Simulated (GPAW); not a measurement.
**Zn K ELNES/XANES of Zn2P2O7 (C2/m) from DFT**

Aim: the near-edge shape at the Zn K edge of Zn2P2O7 (C2/m), and what the core hole does to it.

Program: GPAW 26.7.0. Level of theory: X-ray absorption from dipole matrix elements to empty bands, plane-wave PAW LDA. Results are calculated unless marked as measured.

Report form: the programs' logs are mostly left out.

### 1. The starting structure

It takes space group C2/m (No. 12, monoclinic). Conventional cell: a = 6.653 Å, b = 8.389 Å, c = 4.558 Å, α = 90.00°, β = 104.75°, γ = 90.00°. Nearest to Zn lie 6 O at 2.05 to 2.35 Å. Nearest to P lie 4 O at 1.53 to 1.59 Å. O has 1 P at 1.54 Å and 2 Zn at 2.09 Å nearest. O has 2 P at 1.59 Å nearest. Nearest to O lie 1 P at 1.53 Å and 2 Zn at 2.05 to 2.35 Å. Farther neighbours and most contacts between anions are not listed.

Structure file:

```cif
data_structure
_symmetry_space_group_name_H-M 'C2/m'
_symmetry_Int_Tables_number 12
_cell_length_a 6.6525
_cell_length_b 8.3886
_cell_length_c 4.5585
_cell_angle_alpha 90.000
_cell_angle_beta 104.746
_cell_angle_gamma 90.000
_cell_volume 246.01
loop_
_atom_site_label
_atom_site_type_symbol
_atom_site_symmetry_multiplicity
_atom_site_Wyckoff_symbol
_atom_site_fract_x
_atom_site_fract_y
_atom_site_fract_z
_atom_site_occupancy
Zn1 Zn 4 h 0.50000 0.80934 0.50000 1
P1 P 4 i 0.21455 0.00000 0.90708 1
O1 O 4 i 0.61989 0.00000 0.78722 1
O2 O 2 a 0.00000 0.00000 0.00000 1
O3 O 8 j 0.77813 0.84793 0.27708 1
```

### 2. The field without a hole

A plain self-consistent run shows whether there is a gap, which decides the set-up of the core-hole run.

File scf.py:

```python
import numpy as np
from ase import Atoms
from ase.parallel import parprint, paropen
from gpaw import GPAW, PW, FermiDirac, Mixer, MixerDif, setup_paths
from gpaw.test import gen
setup_paths.insert(0, '.')
gen('Zn', name='nch1s', xcname='LDA', corehole=(1, 0, 0), write_xml=True)
from gpaw.mpi import world
world.barrier()

atoms = Atoms('Zn2P2O7',
    cell=[[3.326265, -4.194315, 0],
     [3.326265, 4.194315, 0],
     [-1.160289, 0, 4.408351]],
    scaled_positions=[[0.690655, 0.309345, 0.5],
     [0.309345, 0.690655, 0.5],
     [0.214549, 0.214549, 0.907076],
     [0.785451, 0.785451, 0.092924],
     [0.619886, 0.619886, 0.78722],
     [0, 0, 0],
     [0.380114, 0.380114, 0.21278],
     [0.930197, 0.626059, 0.277078],
     [0.373941, 0.069803, 0.722922],
     [0.069803, 0.373941, 0.722922],
     [0.626059, 0.930197, 0.277078]],
    pbc=True)
atoms.calc = calc = GPAW(legacy_gpaw=True, mode=PW(500), xc='LDA', setups={0: 'nch1s'},
    kpts={'size': (5, 5, 6), 'gamma': True}, occupations=FermiDirac(0.05),
    charge=0, mixer=Mixer(0.1, 5, 50), maxiter=150,
    convergence={'density': 0.0001}, txt='scf.txt')
energy = atoms.get_potential_energy() + calc.get_reference_energy()
ef = calc.get_fermi_level()
out = dict(energy=energy, fermi=ef, forces=atoms.get_forces().tolist())
parprint(f'all-electron energy {energy:.4f} eV, Fermi level {ef:.4f} eV')
ev = np.array([[calc.get_eigenvalues(k, s) for k in range(len(calc.get_ibz_k_points()))] for s in range(calc.get_number_of_spins())])
out['homo'], out['lumo'], out['counts'] = ev[ev < ef].max(), ev[ev > ef].min(), sorted(set((ev < ef).sum((0, 2)).tolist()))
out['filled'] = (ev[:, 0] < ef).sum(1).tolist()
import json
with paropen('out.json', 'w') as f:
    json.dump(out, f)
```

On the command line:

```bash
OMP_NUM_THREADS=1 mpirun -n 4 gpaw python scf.py
```

It took 42 s on 4 MPI ranks of Arm Neoverse V2, shared host; peak memory 0.27 GiB.

The mesh shows a gap of 3.50 eV, so the hole is first treated in a charged cell, without the excited electron.

### 3. Spectrum without a core hole, Zn atom 1

This cheap baseline ignores the attraction of the hole: it shows the absorber's empty states as they are in the ground state. The data set with a hole of occupation 0 only carries the core orbital.

The absorber has 2 O at 2.05 Å, 2 O at 2.09 Å and 2 O at 2.35 Å (6-fold, site symmetry 2).

File xas.py:

```python
import numpy as np
from ase import Atoms
from ase.parallel import parprint, paropen
from gpaw import GPAW, PW, FermiDirac, Mixer, MixerDif, setup_paths
from gpaw.test import gen
setup_paths.insert(0, '.')
gen('Zn', name='nch1s', xcname='LDA', corehole=(1, 0, 0), write_xml=True)
from gpaw.mpi import world
world.barrier()

atoms = Atoms('Zn2P2O7',
    cell=[[3.326265, -4.194315, 0],
     [3.326265, 4.194315, 0],
     [-1.160289, 0, 4.408351]],
    scaled_positions=[[0.690655, 0.309345, 0.5],
     [0.309345, 0.690655, 0.5],
     [0.214549, 0.214549, 0.907076],
     [0.785451, 0.785451, 0.092924],
     [0.619886, 0.619886, 0.78722],
     [0, 0, 0],
     [0.380114, 0.380114, 0.21278],
     [0.930197, 0.626059, 0.277078],
     [0.373941, 0.069803, 0.722922],
     [0.069803, 0.373941, 0.722922],
     [0.626059, 0.930197, 0.277078]],
    pbc=True)
atoms.calc = calc = GPAW(legacy_gpaw=True, mode=PW(500), xc='LDA', setups={0: 'nch1s'},
    kpts={'size': (5, 5, 6), 'gamma': True}, occupations=FermiDirac(0.02),
    charge=0, mixer=Mixer(0.1, 5, 50), maxiter=150,
    convergence={'density': 0.0001}, txt='scf.txt')
energy = atoms.get_potential_energy() + calc.get_reference_energy()
ef = calc.get_fermi_level()
out = dict(energy=energy, fermi=ef, forces=atoms.get_forces().tolist())
parprint(f'all-electron energy {energy:.4f} eV, Fermi level {ef:.4f} eV')
ev = np.array([[calc.get_eigenvalues(k, s) for k in range(len(calc.get_ibz_k_points()))] for s in range(calc.get_number_of_spins())])
out['homo'], out['lumo'], out['counts'] = ev[ev < ef].max(), ev[ev > ef].min(), sorted(set((ev < ef).sum((0, 2)).tolist()))
out['filled'] = (ev[:, 0] < ef).sum(1).tolist()

from ase.units import Ha
from gpaw.xas import dipole_matrix_elements
nb = int(calc.get_number_of_electrons() / 2) + 76
top, nb = nb, nb + 8 + nb // 12
nscf = calc.fixed_density(kpts={'size': (4, 4, 4), 'gamma': True}, nbands=nb,
    convergence={'bands': top, 'eigenstates': 1e-5}, maxiter=60, txt='nscf.txt')
cell = atoms.cell.array
ops = [cell.T @ U.T @ np.linalg.inv(cell.T) for U in nscf.wfs.kd.symmetry.op_scc]
filled = [38]  # bands filled in the ground state, by spin
E = np.arange(-25, 34, 0.1)
fwhm = np.interp(E, [4, 25], [1.67, 3.5])
Y, X, zero, highest = 0, 0, 1e9, 1e9
for spin in range(nscf.get_number_of_spins()):
    wfs = nscf.wfs
    A = dipole_matrix_elements(wfs.setups[0])
    eps = np.zeros((wfs.kd.nibzkpts, nb))
    d = np.zeros((3, A.shape[1], wfs.kd.nibzkpts, nb), complex)
    for kpt in wfs.kpt_u:
        if kpt.s == spin and 0 in kpt.P_ani:
            eps[kpt.k] = kpt.eps_n * Ha
            d[:, :, kpt.k] = (kpt.weight * wfs.nspins / 2) ** 0.5 * np.inner(A, kpt.P_ani[0])
    world.sum(eps)
    world.sum(d)
    T = np.einsum('amkn,bmkn->abkn', d, d.conj()).real
    T = sum(np.einsum('ai,ijkn,bj->abkn', R, T, R) for R in ops) / len(ops)
    empty = np.ones_like(eps, bool) & (np.arange(nb) >= filled[spin])
    zero, highest = min(zero, eps[empty].min()), min(highest, eps[:, top - 1].min())
    lines = [(eps, T, empty)] if spin == 0 else lines + [(eps, T, empty)]
for eps, T, empty in lines:
    f = np.einsum('aakn->akn', T).reshape(3, -1)
    x = eps.ravel() - zero
    w = np.interp(x, E, fwhm) / 2.35482
    g = np.exp(-0.5 * ((E[:, None] - x) / w) ** 2) / (w * (2 * np.pi) ** 0.5)
    Y = Y + (f * empty.ravel()) @ g.T
    X = X + (f * ~empty.ravel()) @ g.T
out.update(E=E.round(2).tolist(), xas=Y.tolist(), xes=X.tolist(), zero=zero, valid=highest - zero, nk=len(eps), nb=nb)
for i in range(0, len(E), 10):
    parprint(f'{E[i]:7.2f}', *(f'{v:10.3e}' for v in Y[:, i]))
import json
with paropen('out.json', 'w') as f:
    json.dump(out, f)
```

On the command line:

```bash
OMP_NUM_THREADS=1 mpirun -n 4 gpaw python xas.py
```

Wall time 80 s (4 MPI ranks); peak memory 0.38 GiB; 5.3 min of CPU time.

The Zn K spectrum, Zn atom 1, no core hole (energy from the lowest empty level; intensity scaled to a mean of 1 over the first 20 eV; polarised curves are means over the symmetry-equivalent atoms):

```csv
E (eV),isotropic,ε ∥ x,ε ∥ y,ε ∥ z
-2.0,0.00,0.00,0.00,0.00
-1.4,0.00,0.00,0.00,0.00
-0.8,0.00,0.00,0.00,0.00
-0.2,0.00,0.00,0.00,0.00
0.4,0.01,0.00,0.01,0.00
1.0,0.01,0.01,0.02,0.01
1.6,0.03,0.03,0.04,0.02
2.2,0.07,0.07,0.06,0.08
2.8,0.18,0.18,0.10,0.26
3.4,0.43,0.42,0.21,0.64
4.0,0.78,0.76,0.44,1.14
4.6,1.08,1.06,0.67,1.52
5.2,1.20,1.21,0.80,1.61
5.8,1.20,1.22,0.87,1.52
6.4,1.22,1.26,0.99,1.40
7.0,1.27,1.41,1.15,1.25
7.6,1.35,1.67,1.30,1.06
8.2,1.48,2.03,1.49,0.92
8.8,1.66,2.37,1.68,0.93
9.4,1.81,2.48,1.84,1.13
10.0,1.87,2.25,1.93,1.44
10.6,1.82,1.84,1.91,1.71
11.2,1.69,1.46,1.78,1.81
11.8,1.49,1.18,1.60,1.71
12.4,1.29,0.95,1.44,1.49
13.0,1.14,0.77,1.37,1.28
13.6,1.05,0.65,1.35,1.15
14.2,0.99,0.59,1.32,1.07
14.8,0.93,0.58,1.24,0.97
15.4,0.88,0.62,1.15,0.85
16.0,0.86,0.72,1.08,0.77
16.6,0.87,0.84,1.03,0.73
17.2,0.89,0.94,0.99,0.74
17.8,0.90,0.99,0.94,0.77
18.4,0.88,0.97,0.90,0.79
19.0,0.85,0.90,0.85,0.80
19.6,0.81,0.82,0.82,0.81
20.2,0.78,0.74,0.80,0.81
20.8,0.76,0.67,0.80,0.82
21.4,0.76,0.62,0.81,0.84
22.0,0.77,0.60,0.84,0.86
22.6,0.77,0.58,0.86,0.87
23.2,0.76,0.57,0.86,0.86
23.8,0.74,0.56,0.84,0.82
24.4,0.71,0.55,0.81,0.78
25.0,0.69,0.55,0.77,0.74
25.6,0.67,0.55,0.74,0.72
26.2,0.67,0.56,0.72,0.72
26.8,0.68,0.58,0.71,0.75
27.4,0.69,0.60,0.70,0.78
28.0,0.70,0.63,0.68,0.80
28.6,0.71,0.67,0.67,0.80
29.2,0.72,0.71,0.65,0.78
29.8,0.71,0.76,0.63,0.74
30.4,0.70,0.80,0.61,0.70
31.0,0.69,0.83,0.58,0.66
```

Main maxima below 30 eV (height): 10.0 eV (1.87), 17.8 eV (0.90) and 29.2 eV (0.72). A K edge sees empty p states on the absorber.

The same matrix elements for filled bands give the Zn K emission of Zn atom 1 (ground-state approximation; energy from the lowest empty level, largest value 1):

```
E (eV)  emission
-24.00      0.02
-23.25      0.03
-22.50      0.05
-21.75      0.12
-21.00      0.13
-20.25      0.05
-19.50      0.01
-18.75      0.00
-18.00      0.00
-17.25      0.00
-16.50      0.00
-15.75      0.00
-15.00      0.02
-14.25      0.03
-13.50      0.02
-12.75      0.03
-12.00      0.12
-11.25      0.28
-10.50      0.39
 -9.75      0.47
 -9.00      0.54
 -8.25      0.72
 -7.50      0.94
 -6.75      0.99
 -6.00      0.87
 -5.25      0.70
 -4.50      0.50
 -3.75      0.25
 -3.00      0.06
 -2.25      0.01
 -1.50      0.00
 -0.75      0.00
  0.00      0.00
  0.75      0.00
  1.50      0.00
  2.25      0.00
  3.00      0.00
```

Emission maxima: -21.4 eV (0.14) and -7.0 eV (1.00).

### 4. Supercell without a hole, the energy reference

The photon energy needs a difference of total energies, so the cell and mesh of the coming hole run are first run without a hole.

File scf.py:

```python
import numpy as np
from ase import Atoms
from ase.parallel import parprint, paropen
from gpaw import GPAW, PW, FermiDirac, Mixer, MixerDif, setup_paths
from gpaw.test import gen
setup_paths.insert(0, '.')
gen('Zn', name='nch1s', xcname='LDA', corehole=(1, 0, 0), write_xml=True)
from gpaw.mpi import world
world.barrier()

atoms = Atoms('Zn4P4O14',
    cell=[[2.165976, -4.194315, 4.408351],
     [2.165976, 4.194315, 4.408351],
     [-6.65253, 0, 0]],
    scaled_positions=[[0.440655, 0.059345, 0.75],
     [0.940655, 0.559345, 0.25],
     [0.059345, 0.440655, 0.75],
     [0.559345, 0.940655, 0.25],
     [0.453538, 0.453538, 0.238989],
     [0.953538, 0.953538, 0.738989],
     [0.046462, 0.046462, 0.261011],
     [0.546462, 0.546462, 0.761011],
     [0.39361, 0.39361, 0.773724],
     [0.89361, 0.89361, 0.273724],
     [0, 0, 0],
     [0.5, 0.5, 0.5],
     [0.10639, 0.10639, 0.726276],
     [0.60639, 0.60639, 0.226276],
     [0.290608, 0.98647, 0.360411],
     [0.790608, 0.48647, 0.860411],
     [0.51353, 0.209392, 0.139589],
     [0.01353, 0.709392, 0.639589],
     [0.209392, 0.51353, 0.139589],
     [0.709392, 0.01353, 0.639589],
     [0.98647, 0.290608, 0.360411],
     [0.48647, 0.790608, 0.860411]],
    pbc=True)
atoms.calc = calc = GPAW(legacy_gpaw=True, mode=PW(500), xc='LDA', setups={0: 'nch1s'},
    kpts={'size': (3, 3, 3), 'gamma': True}, occupations=FermiDirac(0.02),
    charge=0, mixer=Mixer(0.1, 5, 50), maxiter=150,
    convergence={'density': 0.0001}, txt='scf.txt')
energy = atoms.get_potential_energy() + calc.get_reference_energy()
ef = calc.get_fermi_level()
out = dict(energy=energy, fermi=ef, forces=atoms.get_forces().tolist())
parprint(f'all-electron energy {energy:.4f} eV, Fermi level {ef:.4f} eV')
ev = np.array([[calc.get_eigenvalues(k, s) for k in range(len(calc.get_ibz_k_points()))] for s in range(calc.get_number_of_spins())])
out['homo'], out['lumo'], out['counts'] = ev[ev < ef].max(), ev[ev > ef].min(), sorted(set((ev < ef).sum((0, 2)).tolist()))
out['filled'] = (ev[:, 0] < ef).sum(1).tolist()
import json
with paropen('out.json', 'w') as f:
    json.dump(out, f)
```

On the command line:

```bash
OMP_NUM_THREADS=1 mpirun -n 4 gpaw python scf.py
```

Elapsed: 81 s, on 4 MPI ranks; peak memory 0.38 GiB.

Reference energy: -260785.598 eV with the cores included.

### 5. Spectrum with FCH, Zn atom 1

The holes are 6.5 Å apart. In GPAW the data set carries the hole's charge, so charge=0 means a charged cell and charge=-1 a neutral one. The excited electron is left out and a uniform background balances the charge. After the field has converged, empty bands are computed with the density fixed and the dipole matrix elements are summed.

Edit xas.py of step 3 so:

```diff
@@ -6,3 +6,3 @@
 setup_paths.insert(0, '.')
-gen('Zn', name='nch1s', xcname='LDA', corehole=(1, 0, 0), write_xml=True)
+gen('Zn', name='fch1s', xcname='LDA', corehole=(1, 0, 1), write_xml=True)
 from gpaw.mpi import world
@@ -10,20 +10,31 @@
 
-atoms = Atoms('Zn2P2O7',
-    cell=[[3.326265, -4.194315, 0],
-     [3.326265, 4.194315, 0],
-     [-1.160289, 0, 4.408351]],
-    scaled_positions=[[0.690655, 0.309345, 0.5],
-     [0.309345, 0.690655, 0.5],
-     [0.214549, 0.214549, 0.907076],
-     [0.785451, 0.785451, 0.092924],
-     [0.619886, 0.619886, 0.78722],
+atoms = Atoms('Zn4P4O14',
+    cell=[[2.165976, -4.194315, 4.408351],
+     [2.165976, 4.194315, 4.408351],
+     [-6.65253, 0, 0]],
+    scaled_positions=[[0.440655, 0.059345, 0.75],
+     [0.940655, 0.559345, 0.25],
+     [0.059345, 0.440655, 0.75],
+     [0.559345, 0.940655, 0.25],
+     [0.453538, 0.453538, 0.238989],
+     [0.953538, 0.953538, 0.738989],
+     [0.046462, 0.046462, 0.261011],
+     [0.546462, 0.546462, 0.761011],
+     [0.39361, 0.39361, 0.773724],
+     [0.89361, 0.89361, 0.273724],
      [0, 0, 0],
-     [0.380114, 0.380114, 0.21278],
-     [0.930197, 0.626059, 0.277078],
-     [0.373941, 0.069803, 0.722922],
-     [0.069803, 0.373941, 0.722922],
-     [0.626059, 0.930197, 0.277078]],
+     [0.5, 0.5, 0.5],
+     [0.10639, 0.10639, 0.726276],
+     [0.60639, 0.60639, 0.226276],
+     [0.290608, 0.98647, 0.360411],
+     [0.790608, 0.48647, 0.860411],
+     [0.51353, 0.209392, 0.139589],
+     [0.01353, 0.709392, 0.639589],
+     [0.209392, 0.51353, 0.139589],
+     [0.709392, 0.01353, 0.639589],
+     [0.98647, 0.290608, 0.360411],
+     [0.48647, 0.790608, 0.860411]],
     pbc=True)
-atoms.calc = calc = GPAW(legacy_gpaw=True, mode=PW(500), xc='LDA', setups={0: 'nch1s'},
-    kpts={'size': (5, 5, 6), 'gamma': True}, occupations=FermiDirac(0.02),
+atoms.calc = calc = GPAW(legacy_gpaw=True, mode=PW(500), xc='LDA', setups={0: 'fch1s'},
+    kpts={'size': (3, 3, 3), 'gamma': True}, occupations=FermiDirac(0.02),
     charge=0, mixer=Mixer(0.1, 5, 50), maxiter=150,
@@ -40,5 +51,5 @@
 from gpaw.xas import dipole_matrix_elements
-nb = int(calc.get_number_of_electrons() / 2) + 76
+nb = int(calc.get_number_of_electrons() / 2) + 149
 top, nb = nb, nb + 8 + nb // 12
-nscf = calc.fixed_density(kpts={'size': (4, 4, 4), 'gamma': True}, nbands=nb,
+nscf = calc.fixed_density(kpts={'size': (3, 3, 3), 'gamma': True}, nbands=nb,
     convergence={'bands': top, 'eigenstates': 1e-5}, maxiter=60, txt='nscf.txt')
@@ -46,4 +57,4 @@
 ops = [cell.T @ U.T @ np.linalg.inv(cell.T) for U in nscf.wfs.kd.symmetry.op_scc]
-filled = [38]  # bands filled in the ground state, by spin
-E = np.arange(-25, 34, 0.1)
+filled = [76]  # bands filled in the ground state, by spin
+E = np.arange(-6, 34, 0.1)
 fwhm = np.interp(E, [4, 25], [1.67, 3.5])
```

On the command line:

```bash
OMP_NUM_THREADS=1 mpirun -n 4 gpaw python xas.py
```

The job ended after 4.1 min (4 MPI ranks; peak memory 0.61 GiB).

The Zn K spectrum, Zn atom 1, full core hole (charged cell) (energy from the lowest empty level; intensity scaled to a mean of 1 over the first 20 eV; polarised curves are means over the symmetry-equivalent atoms):

```
E (eV)  isotropic  ε ∥ x  ε ∥ y  ε ∥ z
  -2.0       0.00   0.00   0.00   0.00
  -1.5       0.00   0.00   0.00   0.00
  -1.0       0.00   0.00   0.00   0.00
  -0.5       0.00   0.00   0.01   0.00
   0.0       0.01   0.01   0.02   0.00
   0.5       0.02   0.01   0.03   0.01
   1.0       0.02   0.01   0.03   0.01
   1.5       0.02   0.02   0.03   0.02
   2.0       0.04   0.04   0.02   0.05
   2.5       0.14   0.16   0.04   0.23
   3.0       0.45   0.49   0.11   0.75
   3.5       1.07   1.13   0.31   1.76
   4.0       1.80   1.86   0.74   2.80
   4.5       2.25   2.28   1.41   3.07
   5.0       2.33   2.38   2.01   2.59
   5.5       2.16   2.32   2.22   1.95
   6.0       1.92   2.17   2.10   1.50
   6.5       1.72   2.00   1.94   1.22
   7.0       1.64   1.95   1.91   1.06
   7.5       1.65   2.03   1.92   0.99
   8.0       1.65   2.09   1.87   0.98
   8.5       1.59   2.03   1.76   1.00
   9.0       1.50   1.82   1.66   1.03
   9.5       1.40   1.53   1.57   1.09
  10.0       1.31   1.24   1.51   1.18
  10.5       1.25   0.99   1.46   1.28
  11.0       1.19   0.81   1.40   1.35
  11.5       1.11   0.69   1.29   1.35
  12.0       1.01   0.62   1.15   1.27
  12.5       0.90   0.57   1.02   1.12
  13.0       0.80   0.53   0.93   0.95
  13.5       0.73   0.48   0.89   0.81
  14.0       0.68   0.44   0.87   0.73
  14.5       0.65   0.42   0.85   0.70
  15.0       0.64   0.41   0.82   0.68
  15.5       0.62   0.43   0.78   0.65
  16.0       0.61   0.47   0.74   0.60
  16.5       0.60   0.54   0.71   0.56
  17.0       0.62   0.62   0.70   0.53
  17.5       0.64   0.70   0.69   0.53
  18.0       0.66   0.76   0.68   0.56
  18.5       0.68   0.77   0.66   0.59
  19.0       0.67   0.76   0.64   0.62
  19.5       0.66   0.71   0.62   0.64
  20.0       0.63   0.64   0.60   0.65
  20.5       0.61   0.58   0.59   0.66
  21.0       0.59   0.53   0.59   0.66
  21.5       0.59   0.49   0.61   0.67
  22.0       0.59   0.47   0.63   0.68
  22.5       0.60   0.46   0.65   0.69
  23.0       0.60   0.45   0.66   0.70
  23.5       0.61   0.46   0.66   0.70
  24.0       0.60   0.46   0.66   0.69
  24.5       0.60   0.47   0.64   0.67
  25.0       0.59   0.48   0.63   0.66
  25.5       0.58   0.49   0.61   0.64
  26.0       0.57   0.50   0.59   0.62
  26.5       0.56   0.51   0.57   0.61
  27.0       0.56   0.52   0.55   0.61
  27.5       0.56   0.53   0.53   0.61
  28.0       0.56   0.55   0.52   0.61
  28.5       0.57   0.59   0.51   0.62
  29.0       0.58   0.63   0.50   0.62
  29.5       0.60   0.68   0.50   0.62
  30.0       0.61   0.73   0.49   0.61
  30.5       0.62   0.77   0.49   0.60
  31.0       0.62   0.80   0.47   0.59
  31.5       0.62   0.82   0.46   0.58
  32.0       0.61   0.82   0.44   0.58
```

Main maxima below 30 eV (height): 4.8 eV (2.34) and 18.6 eV (0.68). 

The hole costs E(hole) − E(ground) = 9666.86 eV, and the lowest empty level of the hole cell on the spectrum's mesh lies at 5.51 eV, which puts the zero at 9672.37 eV. One term is added: -30.82 eV, since the hole is spin-paired here and a spin-polarised one costs that much less in the free atom (computed apart). The photon energy is then 9641.55 eV. The tabulated edge of the element is 9659 eV. The functional and the charged cell's background leave an error in such absolute values: in the free atom LDA prices this hole 19.1 eV below PBE (computed apart), and PBE is itself good to a few eV.

### 6. Cell without a hole, the energy reference

The cell and mesh change for the next run, so it gets a reference energy of its own.

File scf.py:

```python
import numpy as np
from ase import Atoms
from ase.parallel import parprint, paropen
from gpaw import GPAW, PW, FermiDirac, Mixer, MixerDif, setup_paths
from gpaw.test import gen
setup_paths.insert(0, '.')
gen('Zn', name='nch1s', xcname='LDA', corehole=(1, 0, 0), write_xml=True)
from gpaw.mpi import world
world.barrier()

atoms = Atoms('Zn2P2O7',
    cell=[[-1.160289, 0, 4.408351],
     [3.326265, -4.194315, 0],
     [3.326265, 4.194315, 0]],
    scaled_positions=[[0.5, 0.690655, 0.309345],
     [0.5, 0.309345, 0.690655],
     [0.907076, 0.214549, 0.214549],
     [0.092924, 0.785451, 0.785451],
     [0.78722, 0.619886, 0.619886],
     [0, 0, 0],
     [0.21278, 0.380114, 0.380114],
     [0.277078, 0.930197, 0.626059],
     [0.722922, 0.373941, 0.069803],
     [0.722922, 0.069803, 0.373941],
     [0.277078, 0.626059, 0.930197]],
    pbc=True)
atoms.calc = calc = GPAW(legacy_gpaw=True, mode=PW(500), xc='LDA', setups={0: 'nch1s'},
    kpts={'size': (4, 4, 4), 'gamma': True}, occupations=FermiDirac(0.02),
    charge=0, mixer=Mixer(0.1, 5, 50), maxiter=150,
    convergence={'density': 0.0001}, txt='scf.txt')
energy = atoms.get_potential_energy() + calc.get_reference_energy()
ef = calc.get_fermi_level()
out = dict(energy=energy, fermi=ef, forces=atoms.get_forces().tolist())
parprint(f'all-electron energy {energy:.4f} eV, Fermi level {ef:.4f} eV')
ev = np.array([[calc.get_eigenvalues(k, s) for k in range(len(calc.get_ibz_k_points()))] for s in range(calc.get_number_of_spins())])
out['homo'], out['lumo'], out['counts'] = ev[ev < ef].max(), ev[ev > ef].min(), sorted(set((ev < ef).sum((0, 2)).tolist()))
out['filled'] = (ev[:, 0] < ef).sum(1).tolist()
import json
with paropen('out.json', 'w') as f:
    json.dump(out, f)
```

On the command line:

```bash
OMP_NUM_THREADS=1 mpirun -n 4 gpaw python scf.py
```

It took 22 s on 4 MPI ranks; peak memory 0.25 GiB.

Reference energy: -130392.786 eV with the cores included.

(Part 1 of 2 ends here.)

[Logs are printed without paths, hosts, clocks, repeated set-up lines and the standing remarks that a program may print on its own settings, such as how far it seeks lower states.]

[Hosts, paths, dates, database ids (printed as entryN), source tags and the programs' standing remarks are cut or masked in the printed files.]

[Lists of maxima count a maximum above −3 eV only where it reaches 4 % of the highest in the window and stands out from its surroundings by 2 % of it (1.5 % where it reaches 55 %); shoulders and weaker maxima are passed over, and of the rest the first, up to two pre-edge ones and the few strongest are named.]
